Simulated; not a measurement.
System: GaN (honeycomb monolayer).

The cell holds 2 atoms: 1 Ga and 1 N. Its edges and angles: a = 3.212 Å, b = 3.212 Å, c = 23.200 Å, α = 90.0°, β = 90.0°, γ = 120.0°. Vacuum lies along c.

```xyz
2
Lattice="3.2122 0.0000 0.0000 -1.6061 2.7818 0.0000 0.0000 0.0000 23.2000" Properties=species:S:1:pos:R:3
Ga    0.0000    1.8545   11.6000
N     1.6061    0.9273   11.6000
```

The structure was relaxed with PBE. The runs that relaxed it are not among those shown.

Gaps computed with an electronic-structure code without a self-energy: PBE 2.16 eV, PBE+SOC 2.15 eV, r2SCAN 2.58 eV, HSE06 3.41 eV and PBE0 4.13 eV.

Question: Estimate the G0W0@PBE gap with 9×9×1 mesh, 543 empty bands, screening to 110 eV, PAW set soft_1 files.

About 4.25 eV: on its mesh the run moves the gap from 2.16 eV by +2.09 eV. Among the scalar-relativistic levels given, PBE0 is nearest (−0.12 eV). Bands and cutoff are finite, so the gap is not at the basis limit. The miss can reach some tenths of an eV and take either sign; the mesh is an error of its own. The mesh in the plane is coarse for a sheet; gap and any exciton binding can still move on denser ones. The many-body steps are scalar-relativistic: spin-orbit coupling is not in them.

Measured cost of this study's runs, whether or not they are used above (GaN, 2 atoms, k-mesh 9×9×1), all on 1 × NVIDIA H100 80GB HBM3 (shared by up to 6 runs) with 3 threads of AMD EPYC 7R13 (Zen 3), shared host:

| run | level | cutoff | empty bands | screening cutoff | frequencies | wall time |
| --- | --- | --- | --- | --- | --- | --- |
| SCF and bands | PBE | 420 eV | – | – | – | 8.6 s |
| G0W0 | PBE | 420 eV | 543 | 110 eV | contour deformation | 31 s |
| SCF and bands | HSE06 | 420 eV | – | – | – | 17 s |
| SCF and bands | PBE, spin-orbit | 420 eV | – | – | – | 9.2 s |
| SCF and bands | r2SCAN | 500 eV | – | – | – | 10 s |
| SCF and bands | PBE0 | 420 eV | – | – | – | 20 s |

[Paths, hosts, dates, memory and timing lines, banners, echoed tables and standing remarks are left out of the program output.]

[Logs are printed without paths, hosts, clocks, repeated set-up lines and the standing remarks that a program may print on its own settings, such as how far it seeks lower states.]

[Runs of the session that timed out or met a known fault of the program may be left out.]

[Cells called generated may have been cut or substituted from an entry of the Crystallography Open Database or the Materials Project.]

[Hosts, paths, dates, database ids (printed as entryN), source tags and the programs' standing remarks are cut or masked in the printed files.]
